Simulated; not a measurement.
VGe2P4 monolayer in a perpendicular field. The cell holds 7 atoms: 4 P, 2 Ge and 1 V. Cell: a = 3.515 Å, b = 3.515 Å, c = 27.499 Å, α = 90.0°, β = 90.0°, γ = 120.0°. Vacuum lies along c. The calculation used plane-wave DFT, PBE-D3(BJ), built-in PAW (and 1 further level or step), with cutoff 420 eV, 18×18×1 k-mesh, smearing width 0.02585 eV, collinear spin, 1 layers, stack VGe2P4 monolayer, starting moments 0 0.01 -0.03 0.64 -0.03 0.01 0 μB in one of its runs. The gap without field is none. The work function, upper face is 5.47 eV and the equivalent conductor thickness, atoms held is 11.6 Å. It took 4 runs, 3.2 min in all on 4 threads of Intel Xeon Platinum 8488C (Sapphire Rapids), shared host (the runs of this entry). The induced dipole equals that of a perfect conductor 11.59 Å thick, while the outer atoms lie 9.50 Å apart. There is no gap over 0.03 eV, with or without the field. For an open d or f shell that can be the fault of a semilocal functional without a Hubbard term. The run is spin-polarised, with a total moment of 0.80 μB a cell (absolute 0.98). The program's warnings: xc potential rough in thin density. Spin-orbit coupling is left out. The outer anions sit over the metal atoms, one of several polytypes of such layers and not the lowest for every compound.

```xyz
7
Lattice="3.5148 0.0000 0.0000 -1.7574 3.0439 0.0000 0.0000 0.0000 27.4988" Properties=species:S:1:pos:R:3
P     0.0000    0.0000    9.0000
Ge    0.0000    2.0292   10.1037
P     0.0000    2.0292   12.4352
V     0.0000    0.0000   13.7494
P     0.0000    2.0292   15.0636
Ge    0.0000    2.0292   17.3952
P     0.0000    0.0000   18.4988
```

[Logs are printed without paths, hosts, clocks, repeated set-up lines and the standing remarks that a program may print on its own settings, such as how far it seeks lower states.]

[Hosts, paths, dates, database ids (printed as entryN), source tags and the programs' standing remarks are cut or masked in the printed files.]

[Maps of the electrostatic potential energy from the program leave out the sawtooth potential of an applied field or a dipole correction, so their vacuum need not be flat; planar profiles and work functions include it.]
